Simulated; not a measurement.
# Calculated records

### A hypothetical structure for Ni5Au

The structure is cubic, space group F-43m (No. 216). The conventional cell has a = 6.541 Å, b = 6.541 Å, c = 6.541 Å, α = 90.00°, β = 90.00°, γ = 90.00°. Nearest to Au lie 16 Ni at 2.71 to 2.83 Å. Ni has 12 Ni at 2.71 Å and 4 Au at 2.83 Å nearest. Nearest to Ni lie 9 Ni at 2.30 to 2.71 Å and 3 Au at 2.71 Å. Farther neighbours are not listed.

* method: DFT, PBEsol, plane-wave PAW, files of the set soft_1, scalar-relativistic, ferromagnetic start, cell and ions relaxed at zero pressure; PAW set soft_1
* program: unnamed code
* settings: cutoff 420 eV, 8×8×8 k-mesh, Fermi-Dirac occupations, smearing width 0.05 eV, collinear spin, PAW set soft 1, starting moments 0 1 1 1 1 1 μB
* cost: 1 run, 63 s in all on 4 threads of Intel Xeon Platinum 8488C (Sapphire Rapids), shared host (the runs of this entry)
* notes: The run is spin-polarised, with a total moment of -1.41 μB a cell (absolute 1.56). The program’s warnings: seeded moment not kept. Spin-orbit coupling is left out, which can matter for elements this heavy.
* space group, relaxed: F-43m
* conventional cell: a = 6.541, b = 6.541, c = 6.541 Å; α = 90.0°, β = 90.0°, γ = 90.0°
* volume per atom: 11.66 Å³ (guess 9.95)
* total moment: 1.41 μB in the cell of 6 atoms

Ni5Au relaxes to F-43m with a = 6.541, b = 6.541 and c = 6.541 Å. The guessed volume was 15 % too small.

[Hosts, paths, dates, database ids (printed as entryN), source tags and the programs' standing remarks are cut or masked in the printed files.]
